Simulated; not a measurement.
# Simulated STM of Cu(110) with every second atom of each close-packed row removed

What would an STM show on Cu(110) with every second atom of each close-packed row removed at several biases?

Main program and level: unnamed code; plane-wave DFT, LDA, built-in PAW, in the first sound run; inputs show where later runs differ.

## (1) The starting structure

The cell holds 9 atoms: 9 Cu. Cell: a = 3.610 Å, b = 5.105 Å, c = 22.105 Å, α = 90.0°, β = 90.0°, γ = 90.0°. Vacuum lies along c.

As a file:

```cif
data_structure
_symmetry_space_group_name_H-M 'P 1'
_symmetry_Int_Tables_number 1
_cell_length_a 3.6100
_cell_length_b 5.1053
_cell_length_c 22.1053
_cell_angle_alpha 90.000
_cell_angle_beta 90.000
_cell_angle_gamma 90.000
_cell_volume 407.40
loop_
_atom_site_label
_atom_site_type_symbol
_atom_site_fract_x
_atom_site_fract_y
_atom_site_fract_z
_atom_site_occupancy
Cu1 Cu 0.00000 0.00000 0.38452 1
Cu2 Cu 0.00000 0.50000 0.38452 1
Cu3 Cu 0.50000 0.25000 0.44226 1
Cu4 Cu 0.50000 0.75000 0.44226 1
Cu5 Cu 0.00000 0.00000 0.50000 1
Cu6 Cu 0.00000 0.50000 0.50000 1
Cu7 Cu 0.50000 0.25000 0.55774 1
Cu8 Cu 0.50000 0.75000 0.55774 1
Cu9 Cu 0.00000 0.00000 0.61548 1
```

## (2) Relaxation

The structure is relaxed first, because levels and dipoles at a surface follow the positions of the outer atoms.

Input file input.yaml:

```yaml
crystal:
  lattice:
    - [3.61, 0.0, 0.0]
    - [0.0, 5.1053109602, 0.0]
    - [0.0, 0.0, 22.1053109602]
  atoms:
    - { symbol: Cu, position: [0.0, 0.0, 0.384522978] }
    - { symbol: Cu, position: [0.0, 0.5, 0.384522978] }
    - { symbol: Cu, position: [0.5, 0.25, 0.442261489] }
    - { symbol: Cu, position: [0.5, 0.75, 0.442261489] }
    - { symbol: Cu, position: [0.0, 0.0, 0.5] }
    - { symbol: Cu, position: [0.0, 0.5, 0.5] }
    - { symbol: Cu, position: [0.5, 0.25, 0.557738511] }
    - { symbol: Cu, position: [0.5, 0.75, 0.557738511] }
    - { symbol: Cu, position: [0.0, 0.0, 0.615477022] }
kpoints:
  mp_grid: { grid: [8, 6, 1] }
hamiltonian:
  xc: lda
scf:
  occupations: { method: fermi_dirac, width: 0.1 }
  convergence: { dr2_threshold: 1.0e-08 }
efield:
  axis: 3
  dipole_correction: true
  ramp_position: 0.97
  ramp_width: 0.06
relax:
  f_tol: 0.015
  max_steps: 90
  constraints: [{ sites: [0, 1, 2, 3] }]
output:
  write_potential: true
  write_density: true
  volumetric_format: npy
```

Started as:

```sh
$ dft run input.yaml --threads 4 --pin off --max-ram 6144MiB --backend cpu --events-out ev --progress --plain --runs-dir out
```

Numbers of over 12 decimals in the logs are rounded to 6 here.

The program printed:

```text
Engine: dft, aarch64-unknown-linux-gnu
Pseudopotentials: kind: paw
Pseudopotential: Cu, paw, valence charge 19, recommended cutoff 420 eV (normal), Cu.paw
Functional definition: SPW92
  exchange = slater_x
  correlation = pw_c
Crystal: 9 atoms, lattice volume = 407.405 Å³
Basis set: ecut = 420 eV, 7957 PW (Γ)
Bands: 103, of which v1, the nominal top of the filled ones, is band 86 counted from 1 (85 counted from 0)
Symmetry: 4 space group operations
Space group: Pmm2 (ITA 25), of the structure as read, at distance tolerance 7.4e-5 Å
k-points: 20 of 48
Non-local potential: Cu, projectors of the file, l = 0: 3, l = 1: 2, l = 2: 3, l = 3: 1
PAW form: soft (Blöchl's): semilocal exchange-correlation on the pseudo side does not see the compensation charge
PAW frozen core: Cu, regenerated for the run's functional, and the local potential with it (the file was generated under x = pbe(κ = 0.804, μ = 0.219515), c = pbe(β = 0.066725))
PAW one-centre angular grid: Cu, 590 points (default); XC on 64 Gauss nodes
Initial density: superposition of atomic densities (neutral atoms: chi_scale 0, normalization atom), corrected by the library's trained network
Initial wavefunctions: pseudopotential atomic-orbital guess
Functional: x = slater, c = lda
SCF iter   1: F=—  HF=-58995.798004 eV  |F-HF|=—  |Δ(HF+E_count)|=         —  Δρ=1.16e-2  dr2=3.35e-1  ethr=1.77e-3  p=0.023 e·Å  D=1.02e-2 V/Å  ΔV_dip=-0.23 eV  dr2_dipole=4.45e-3  V_vac-E_F(+/−)=4.44/4.67 eV  ⟨swp⟩=8.3  Hψ=9102  notcnv=0  defer=63
efield: sawtooth ramp at fractional position 0.9700 (set: `efield.ramp_position`, or a place that a band, a saddle search or an elastic batch's reference lends), width 0.0600; the density the first Hamiltonian is built on has a dipole p = 0.023 e·Å; the dipole correction subtracts the counter field D = 1.02e-2 V/Å, which shifts the + side's vacuum level by -0.23 eV against the − side's; the planar-averaged density in the ramp window peaks in size at 7.9e-6 e/Å³
preconditioner: auto → LDOS  [metal: Δε(μ)=0.029 eV  Ē_g=7.365 eV  σ=0.100 eV  W_gap=0.07  n_scr=96 (ndim 8)  ℏωp=18.3 eV  f_vac=0.667  D(μ)=3.57/eV (n_scr^D=10)  β→1.0]
SCF iter   2: F=—  HF=-58996.258986 eV  |F-HF|=—  |Δ(HF+E_count)|=   4.61e-1  Δρ=3.00e-2  dr2=1.98e0  ethr=1.96e-4  p=0.019 e·Å  D=8.60e-3 V/Å  ΔV_dip=-0.19 eV  dr2_dipole=5.12e-5  V_vac-E_F(+/−)=4.73/4.92 eV  ⟨swp⟩=3.0  Hψ=5184  notcnv=0  defer=154  recentre
SCF iter   3: F=—  HF=-58995.740025 eV  |F-HF|=—  |Δ(HF+E_count)|=   5.19e-1  Δρ=3.41e-3  dr2=2.56e-2  ethr=1.96e-4  p=0.019 e·Å  D=8.46e-3 V/Å  ΔV_dip=-0.19 eV  dr2_dipole=2.45e-4  V_vac-E_F(+/−)=4.55/4.74 eV  ⟨swp⟩=2.6  Hψ=4167  notcnv=0  defer=158
SCF iter   4: F=—  HF=-58995.734536 eV  |F-HF|=—  |Δ(HF+E_count)|=   5.49e-3  Δρ=5.97e-4  dr2=1.39e-3  ethr=1.49e-5  p=0.018 e·Å  D=8.20e-3 V/Å  ΔV_dip=-0.18 eV  dr2_dipole=2.07e-5  V_vac-E_F(+/−)=4.56/4.74 eV  ⟨swp⟩=2.6  Hψ=3253  notcnv=0  defer=158
SCF iter   5: F=—  HF=-58995.734469 eV  |F-HF|=—  |Δ(HF+E_count)|=   6.68e-5  Δρ=4.37e-4  dr2=5.53e-4  ethr=8.10e-7  p=0.019 e·Å  D=8.24e-3 V/Å  ΔV_dip=-0.18 eV  dr2_dipole=1.77e-7  V_vac-E_F(+/−)=4.56/4.75 eV  ⟨swp⟩=2.4  Hψ=3596  notcnv=0  defer=158
SCF iter   6: F=—  HF=-58995.734425 eV  |F-HF|=—  |Δ(HF+E_count)|=   4.41e-5  Δρ=9.53e-5  dr2=4.02e-5  ethr=3.23e-7  p=0.019 e·Å  D=8.24e-3 V/Å  ΔV_dip=-0.18 eV  dr2_dipole=1.14e-6  V_vac-E_F(+/−)=4.56/4.75 eV  ⟨swp⟩=2.0  Hψ=2829  notcnv=0  defer=158
SCF iter   7: F=—  HF=-58995.734453 eV  |F-HF|=—  |Δ(HF+E_count)|=   2.75e-5  Δρ=8.95e-5  dr2=2.22e-5  ethr=2.35e-8  p=0.019 e·Å  D=8.39e-3 V/Å  ΔV_dip=-0.19 eV  dr2_dipole=7.14e-7  V_vac-E_F(+/−)=4.57/4.75 eV  ⟨swp⟩=3.0  Hψ=3857  notcnv=0  defer=158
SCF iter   8: F=—  HF=-58995.734466 eV  |F-HF|=—  |Δ(HF+E_count)|=   1.27e-5  Δρ=2.30e-5  dr2=2.10e-6  ethr=1.30e-8  p=0.019 e·Å  D=8.41e-3 V/Å  ΔV_dip=-0.19 eV  dr2_dipole=1.24e-7  V_vac-E_F(+/−)=4.57/4.75 eV  ⟨swp⟩=2.0  Hψ=2941  notcnv=0  defer=158
SCF iter   9: F=—  HF=-58995.734267 eV  |F-HF|=—  |Δ(HF+E_count)|=   1.99e-4  Δρ=1.40e-5  dr2=6.87e-7  ethr=1.23e-9  p=0.019 e·Å  D=8.45e-3 V/Å  ΔV_dip=-0.19 eV  dr2_dipole=3.41e-8  V_vac-E_F(+/−)=4.57/4.75 eV  ⟨swp⟩=2.0  Hψ=3049  notcnv=0  defer=157
SCF iter  10: F=—  HF=-58995.734267 eV  |F-HF|=—  |Δ(HF+E_count)|=   1.09e-7  Δρ=9.18e-6  dr2=2.15e-7  ethr=4.02e-10  p=0.019 e·Å  D=8.46e-3 V/Å  ΔV_dip=-0.19 eV  dr2_dipole=6.04e-10  V_vac-E_F(+/−)=4.57/4.75 eV  ⟨swp⟩=2.0  Hψ=3182  notcnv=0  defer=157
SCF iter  11: F=—  HF=-58995.734267 eV  |F-HF|=—  |Δ(HF+E_count)|=   2.21e-7  Δρ=2.69e-6  dr2=2.59e-8  ethr=1.26e-10  p=0.019 e·Å  D=8.46e-3 V/Å  ΔV_dip=-0.19 eV  dr2_dipole=3.75e-10  V_vac-E_F(+/−)=4.57/4.75 eV  ⟨swp⟩=2.0  Hψ=2772  notcnv=0  defer=157
SCF iter  12: F=—  HF=-58995.734267 eV  |F-HF|=—  |Δ(HF+E_count)|=   2.21e-7  Δρ=3.30e-6  dr2=2.56e-8  ethr=5.85e-12  p=0.019 e·Å  D=8.47e-3 V/Å  ΔV_dip=-0.19 eV  dr2_dipole=1.51e-11  V_vac-E_F(+/−)=4.57/4.75 eV  ⟨swp⟩=9.1  Hψ=13398  notcnv=0
SCF iter  13: F=-58995.734267 eV  HF=-58995.734267 eV  |F-HF|=9.23e-9  |Δ(HF+E_count)|=   1.23e-8  Δρ=5.13e-7  dr2=6.63e-10  ethr=5.85e-12  p=0.019 e·Å  D=8.47e-3 V/Å  ΔV_dip=-0.19 eV  dr2_dipole=1.48e-12  V_vac-E_F(+/−)=4.57/4.75 eV  ⟨swp⟩=7.0  Hψ=13004  notcnv=0
SCF 1 converged in 13 iterations: F = -58995.734267 eV  dr2 = 6.63e-10
  greatest PAW one-centre occupation: 1.000 electrons in one spin orbital (limit 2), on the Cu atom at site 8 (counted from 0), in its partial waves of l = 0
relax step   1: F+E_penalty+E_count = -58995.73426699 eV  Δ(F+E_penalty+E_count) = +0.000e0 eV  max|allowed force component| = 1.328e0 eV/Å  Δτ_max = 0.0000 Å  (13 SCF iters, accepted)
Initial density: handed on by an earlier stage of this run
Initial wavefunctions: those handed on with the density
iter 1 solved again at ethr=2.20e-4 eV; its pass at ethr=3.10e-3 eV (dr2=3.76e-1 eV) is discarded
SCF iter   1: F=—  HF=-58996.030735 eV  |F-HF|=—  |Δ(HF+E_count)|=         —  Δρ=1.18e-2  dr2=3.98e-1  ethr=2.20e-4  p=0.019 e·Å  D=8.47e-3 V/Å  ΔV_dip=-0.19 eV  dr2_dipole=9.61e-3  V_vac-E_F(+/−)=4.55/4.74 eV  ⟨swp⟩=1.4  Hψ=7788  notcnv=0  defer=130
efield: sawtooth ramp at fractional position 0.9700 (set: `efield.ramp_position`, or a place that a band, a saddle search or an elastic batch's reference lends), width 0.0600; the density the first Hamiltonian is built on has a dipole p = 0.019 e·Å; the dipole correction subtracts the counter field D = 8.47e-3 V/Å, which shifts the + side's vacuum level by -0.19 eV against the − side's; the planar-averaged density in the ramp window peaks in size at 1.2e-5 e/Å³
[...]
SCF iter  14: F=-58996.034734 eV  HF=-58996.034734 eV  |F-HF|=2.74e-9  |Δ(HF+E_count)|=   2.97e-8  Δρ=4.45e-7  dr2=6.84e-10  ethr=5.85e-12  p=0.007 e·Å  D=3.25e-3 V/Å  ΔV_dip=-0.07 eV  dr2_dipole=2.06e-11  V_vac-E_F(+/−)=4.71/4.78 eV  ⟨swp⟩=8.9  Hψ=12942  notcnv=0
SCF 3 converged in 14 iterations: F = -58996.034734 eV  dr2 = 6.84e-10
relax step   3: F+E_penalty+E_count = -58996.03473408 eV  Δ(F+E_penalty+E_count) = -8.900e-2 eV  max|allowed force component| = 2.816e-1 eV/Å  Δτ_max = 0.1950 Å  (14 SCF iters, accepted)
[...]
relax step   4: F+E_penalty+E_count = -58996.03861423 eV  Δ(F+E_penalty+E_count) = -3.880e-3 eV  max|allowed force component| = 6.139e-2 eV/Å  Δτ_max = 0.0366 Å  (10 SCF iters, accepted)
SCF iter   1: F=—  HF=-58996.039350 eV  |F-HF|=—  |Δ(HF+E_count)|=         —  Δρ=4.35e-4  dr2=3.51e-4  ethr=2.10e-6  p=0.004 e·Å  D=1.97e-3 V/Å  ΔV_dip=-0.04 eV  dr2_dipole=2.09e-5  V_vac-E_F(+/−)=4.73/4.77 eV  ⟨swp⟩=2.8  Hψ=4074  notcnv=0  defer=154
efield: sawtooth ramp at fractional position 0.9700 (set: `efield.ramp_position`, or a place that a band, a saddle search or an elastic batch's reference lends), width 0.0600; the density the first Hamiltonian is built on has a dipole p = 0.004 e·Å; the dipole correction subtracts the counter field D = 1.97e-3 V/Å, which shifts the + side's vacuum level by -0.04 eV against the − side's; the planar-averaged density in the ramp window peaks in size at 1.0e-5 e/Å³
preconditioner: auto → LDOS  [metal: Δε(μ)=0.013 eV  Ē_g=7.761 eV  σ=0.100 eV  W_gap=0.03  n_scr=96 (ndim 8)  ℏωp=18.3 eV  f_vac=0.679  D(μ)=4.24/eV (n_scr^D=18)  β→1.0]
SCF iter   2: F=—  HF=-58996.039229 eV  |F-HF|=—  |Δ(HF+E_count)|=   1.21e-4  Δρ=3.12e-4  dr2=2.51e-4  ethr=2.05e-7  p=0.005 e·Å  D=2.24e-3 V/Å  ΔV_dip=-0.05 eV  dr2_dipole=3.17e-6  V_vac-E_F(+/−)=4.73/4.78 eV  ⟨swp⟩=2.0  Hψ=4036  notcnv=0  defer=154
SCF iter   3: F=—  HF=-58996.039232 eV  |F-HF|=—  |Δ(HF+E_count)|=   2.76e-6  Δρ=3.31e-4  dr2=2.66e-4  ethr=1.47e-7  p=0.005 e·Å  D=2.27e-3 V/Å  ΔV_dip=-0.05 eV  dr2_dipole=2.16e-6  V_vac-E_F(+/−)=4.72/4.77 eV  ⟨swp⟩=2.0  Hψ=3561  notcnv=0  defer=154
SCF iter   4: F=—  HF=-58996.039182 eV  |F-HF|=—  |Δ(HF+E_count)|=   4.98e-5  Δρ=1.17e-4  dr2=3.55e-5  ethr=1.47e-7  p=0.005 e·Å  D=2.26e-3 V/Å  ΔV_dip=-0.05 eV  dr2_dipole=4.15e-7  V_vac-E_F(+/−)=4.72/4.77 eV  ⟨swp⟩=2.0  Hψ=2569  notcnv=0  defer=154
SCF iter   5: F=—  HF=-58996.039171 eV  |F-HF|=—  |Δ(HF+E_count)|=   1.11e-5  Δρ=5.03e-5  dr2=6.14e-6  ethr=2.08e-8  p=0.005 e·Å  D=2.27e-3 V/Å  ΔV_dip=-0.05 eV  dr2_dipole=1.35e-7  V_vac-E_F(+/−)=4.72/4.77 eV  ⟨swp⟩=2.0  Hψ=2895  notcnv=0  defer=154
SCF iter   6: F=—  HF=-58996.038989 eV  |F-HF|=—  |Δ(HF+E_count)|=   1.82e-4  Δρ=1.03e-5  dr2=3.97e-7  ethr=3.59e-9  p=0.005 e·Å  D=2.27e-3 V/Å  ΔV_dip=-0.05 eV  dr2_dipole=4.80e-8  V_vac-E_F(+/−)=4.72/4.77 eV  ⟨swp⟩=2.0  Hψ=2902  notcnv=0  defer=154
SCF iter   7: F=—  HF=-58996.038989 eV  |F-HF|=—  |Δ(HF+E_count)|=   2.86e-7  Δρ=3.73e-6  dr2=3.76e-8  ethr=2.32e-10  p=0.005 e·Å  D=2.27e-3 V/Å  ΔV_dip=-0.05 eV  dr2_dipole=2.95e-9  V_vac-E_F(+/−)=4.72/4.77 eV  ⟨swp⟩=2.0  Hψ=3139  notcnv=0  defer=154
SCF iter   8: F=—  HF=-58996.038989 eV  |F-HF|=—  |Δ(HF+E_count)|=   1.19e-7  Δρ=1.95e-6  dr2=1.24e-8  ethr=5.85e-12  p=0.005 e·Å  D=2.27e-3 V/Å  ΔV_dip=-0.05 eV  dr2_dipole=2.96e-10  V_vac-E_F(+/−)=4.72/4.77 eV  ⟨swp⟩=9.3  Hψ=13871  notcnv=0
SCF iter   9: F=-58996.038989 eV  HF=-58996.038989 eV  |F-HF|=6.95e-9  |Δ(HF+E_count)|=   2.86e-8  Δρ=3.42e-7  dr2=6.60e-10  ethr=5.85e-12  p=0.005 e·Å  D=2.27e-3 V/Å  ΔV_dip=-0.05 eV  dr2_dipole=1.35e-11  V_vac-E_F(+/−)=4.72/4.77 eV  ⟨swp⟩=8.1  Hψ=12516  notcnv=0
SCF 5 converged in 9 iterations: F = -58996.038989 eV  dr2 = 6.60e-10
relax step   5: F+E_penalty+E_count = -58996.03898940 eV  Δ(F+E_penalty+E_count) = -3.752e-4 eV  max|allowed force component| = 2.125e-3 eV/Å  Δτ_max = 0.0063 Å  (9 SCF iters, accepted)
NSCF: frozen V_eff on 20 k-points
the band table was solved once a step of the walk had ended and its energy, with any forces and stress, was formed, with the checks that follow a solve (10807 applications of the Hamiltonian). They found nothing against the state; the energy, forces and stress were not computed again (output.eigenvalues in the input reference)
WARN: The output density's exchange-correlation potential varies sharply where the density is thin. Do not read a vacuum level from v_tot or v_xc, or from such a field of the output density. On a cell that repeats whose density bears no net charge and no dipole along the vacuum's axis use v_es (v_loc + v_h of the components); under efield.dipole_correction with no amplitude use v_es + v_field, which holds any externa [...]
SCF converged after 9 iterations
Free energy (F): -58996.038989 eV
Harris-Foulkes:  -58996.038989 eV  (|F-HF|=6.95e-9)
Internal energy: -58995.908880 eV  (E = F + TS)
E sigma→0 (E₀):  -58995.973935 eV
Entropy (-TS):   -0.130110 eV (-14.457 meV/atom)
Fermi energy:    0.784554 eV
Dipole field:    D = 0.002277 V/Å  (p = 0.005127 e·Å, saw-weighted, corrected)
Work function:   Φ+ = 4.7244 eV   Φ− = 4.7747 eV
Levels:          The Fermi level and band energies are counted from a zero that moves with the ramp; work functions are not
--- Per-component energies (eV) ---
  E_band       = -5898.471276
  E_kinetic    = 2703.513570
  E_local      = -335818.475240  (includes V_loc(G=0)·N_el)
  E_nonlocal   = 3566.541684
  E_hartree    = 164389.761195
  E_xc         = -793.625208
  E_vxc        = -1029.177564  (∫ρ·V_xc dr)
  E_paw        = -14356.634603  (= ΣΔE_a)
  E_vpaw       = -4100.539994  (= ΣTr[D̂ρ^β])
  E_aug_tail   = 0.001865  (compensation charges beyond the density's cutoff)
  E_efield     = 0.000006  (sawtooth field / dipole correction)
  E_vefield    = 0.146313  (∫n·V_field dr)
  E_ewald      = 121308.960911
  E_core_change = 4.046941  (= ΣΔE_core)
  E_smearing   = -0.130110  (= −TS)
  E_closure    = -0.000000  (closes the sum)
  Σ components = -58996.038989   (vs F -58996.038989, Δ=0.00e0)
--- Forces (eV/Å), atoms counted from 1 ---
  atom   1  Cu     0.00000000     0.00000000     0.64461008
  atom   2  Cu     0.00000000     0.00000000     0.87929566
  atom   3  Cu     0.00000000     0.16839939    -0.76366899
  atom   4  Cu     0.00000000    -0.16839939    -0.76366899
  atom   5  Cu     0.00000000     0.00000000     0.00005102
  atom   6  Cu     0.00000000     0.00000000    -0.00019811
  atom   7  Cu     0.00000000    -0.00147080     0.00212525
  atom   8  Cu     0.00000000     0.00147080     0.00212525
  atom   9  Cu     0.00000000     0.00000000    -0.00097441
  max |Σ_I F_I| component: 3.03e-4 eV/Å
--- Band table (eV; the first three rows and the last of 20) ---
  k-point 0: bands = [... 82 lower, -0.4548, -0.1278, 0.7715, 0.7855, 1.8443, 2.0603, 2.1677, 3.4974, ... 13 higher]
  k-point 1: bands = [... 82 lower, -0.4834, -0.3097, -0.0708, 0.4595, 2.1136, 2.4951, 2.8182, 3.8218, ... 13 higher]
  k-point 2: bands = [... 82 lower, -0.6903, -0.6677, -0.5006, 0.2885, 1.6703, 2.7364, 4.3329, 4.6805, ... 13 higher]
  k-point 19: bands = [... 82 lower, -0.3089, -0.2349, -0.2027, 0.8604, 1.1111, 1.3739, 1.7511, 3.2778, ... 13 higher]
--- Relaxed structure (5 steps of the walk, 5 accepted, 0 SCFs on fresh bases) ---
  F+E_penalty+E_count = -58996.03898940 eV   max|allowed force component| = 2.125e-3 eV/Å
  atoms:
    - { symbol: Cu, position: [0.0, 0.0, 0.384522978] }
    - { symbol: Cu, position: [0.0, 0.5, 0.384522978] }
    - { symbol: Cu, position: [0.5, 0.25, 0.442261] }
    - { symbol: Cu, position: [0.5, 0.75, 0.442261] }
    - { symbol: Cu, position: [0.0, 0.0, 0.493673] }
    - { symbol: Cu, position: [0.0, 0.5, 0.499532] }
    - { symbol: Cu, position: [0.5, 0.247986, 0.551203] }
    - { symbol: Cu, position: [0.5, 0.752014, 0.551203] }
    - { symbol: Cu, position: [0.0, 0.0, 0.597854] }
```

Elapsed: 2.3 min, on 4 threads of Arm Neoverse V1, shared host; peak memory 1.3 GiB; 9 min of CPU time.

The steps of the relaxation:

```
step  energy less that of the first step (eV)  largest force component (eV/Å)
   1                                   0.0000                          1.3279
   2                                  -0.2115                          0.7913
   3                                  -0.3005                          0.2816
   4                                  -0.3043                          0.0614
   5                                  -0.3047                          0.0021
```

Forces are held to the 4 operations that the run works with; a distortion that breaks them can't arise in this run.

The atoms that moved most (Å):

```
atom     dx      dy      dz  length
 Cu9  0.000   0.000  -0.390   0.390
 Cu8  0.000   0.010  -0.144   0.145
 Cu7  0.000  -0.010  -0.144   0.145
 Cu5  0.000   0.000  -0.140   0.140
 Cu6  0.000   0.000  -0.010   0.010
```

Numbers from this step:

```
energy at zero smearing        : -58995.9739 eV
work function, upper face      : 4.724 eV
work function, lower face      : 4.775 eV
dipole along the normal        : 0.005127 e·Å
step between the vacuum levels : -0.05034 eV
```

The relaxation took 5 steps and lowered the energy by 0.30 eV; the largest force on the free atoms ends at 0.0021 eV/Å.

The work function of the upper face is 4.72 eV.

(Continued in part 2 of 3.)

[Logs are printed without paths, hosts, clocks, repeated set-up lines and the standing remarks that a program may print on its own settings, such as how far it seeks lower states.]

[Hosts, paths, dates, database ids (printed as entryN), source tags and the programs' standing remarks are cut or masked in the printed files.]
